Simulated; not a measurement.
### Janus WSSe, 2 layers (53 atoms): cheaper and dearer calculations compared

The cell holds 53 atoms: 18 W, 17 S and 18 Se. Its edges and angles: a = 9.467 Å, b = 9.467 Å, c = 23.650 Å, α = 90.0°, β = 90.0°, γ = 120.0°. It derives from WSeS (Janus WSSe). 2 layers of Janus WSSe (a = 3.22 A), 3 x 3 cells, biaxial strain -2 %, every second layer slid by 0.000 of a1 + 2 a2; facing atoms 3.19 A apart; 14 A of vacuum; 1 S removed at random; displaced by a Gaussian of 0.02 A. Regions: layer 1, 27 atoms (9 W, 9 S and 9 Se); layer 2, 26 atoms (9 W, 8 S and 9 Se). Vacuum lies along c.

* method: Kohn-Sham DFT, PBE+D4, PAW (set soft_2, large core), plane waves (and 3 further levels or steps)
* program: unnamed code
* settings of one run: cutoff 420 eV, 2×2×1 k-mesh, Fermi-Dirac occupations, smearing width 0.025 eV, threads 8, repeats 1×1×1
* cost: 5 runs, 4.9 min in all on 8 threads of Intel Xeon Platinum 8488C (Sapphire Rapids), shared host (the runs of this entry)
* notes: The program’s warnings: datasets by core. At 53 atoms the run with support functions high takes roughly 5.0 times the time of plane waves (whose run also made extra analyses, so the like-for-like ratio is larger), in 24 SCF cycles against 15. The geometry was built by rule, was displaced at random and isn’t relaxed at this level: its force components are 0.53 eV/Å r.m.s. Beside vacuum, support functions can miss their usual error bounds without a warning. The levels lack spin–orbit coupling, which is large for the heavy elements here.
* free energy per atom: -4692.8676 eV/atom
* r.m.s. force component: 0.5328 eV/Å
* spacing of highest filled and lowest empty level: 1.069 eV
* wall time of the 5 DFT runs: 4.9 min

No finished run tests a higher cutoff or a denser k-mesh on its own, so convergence there is open. Of the numerical variants, support functions high (0.13 %) and cutoff 350 eV (0.30 %) stay within 1 % of the reference. Among the changes of functional, dispersion, potentials or spin set against this reference, functional RPBE+D4 moves the forces most, by 27 meV/Å r.m.s. (5.1 %).

[Hosts, paths, dates, database ids (printed as entryN), source tags and the programs' standing remarks are cut or masked in the printed files.]
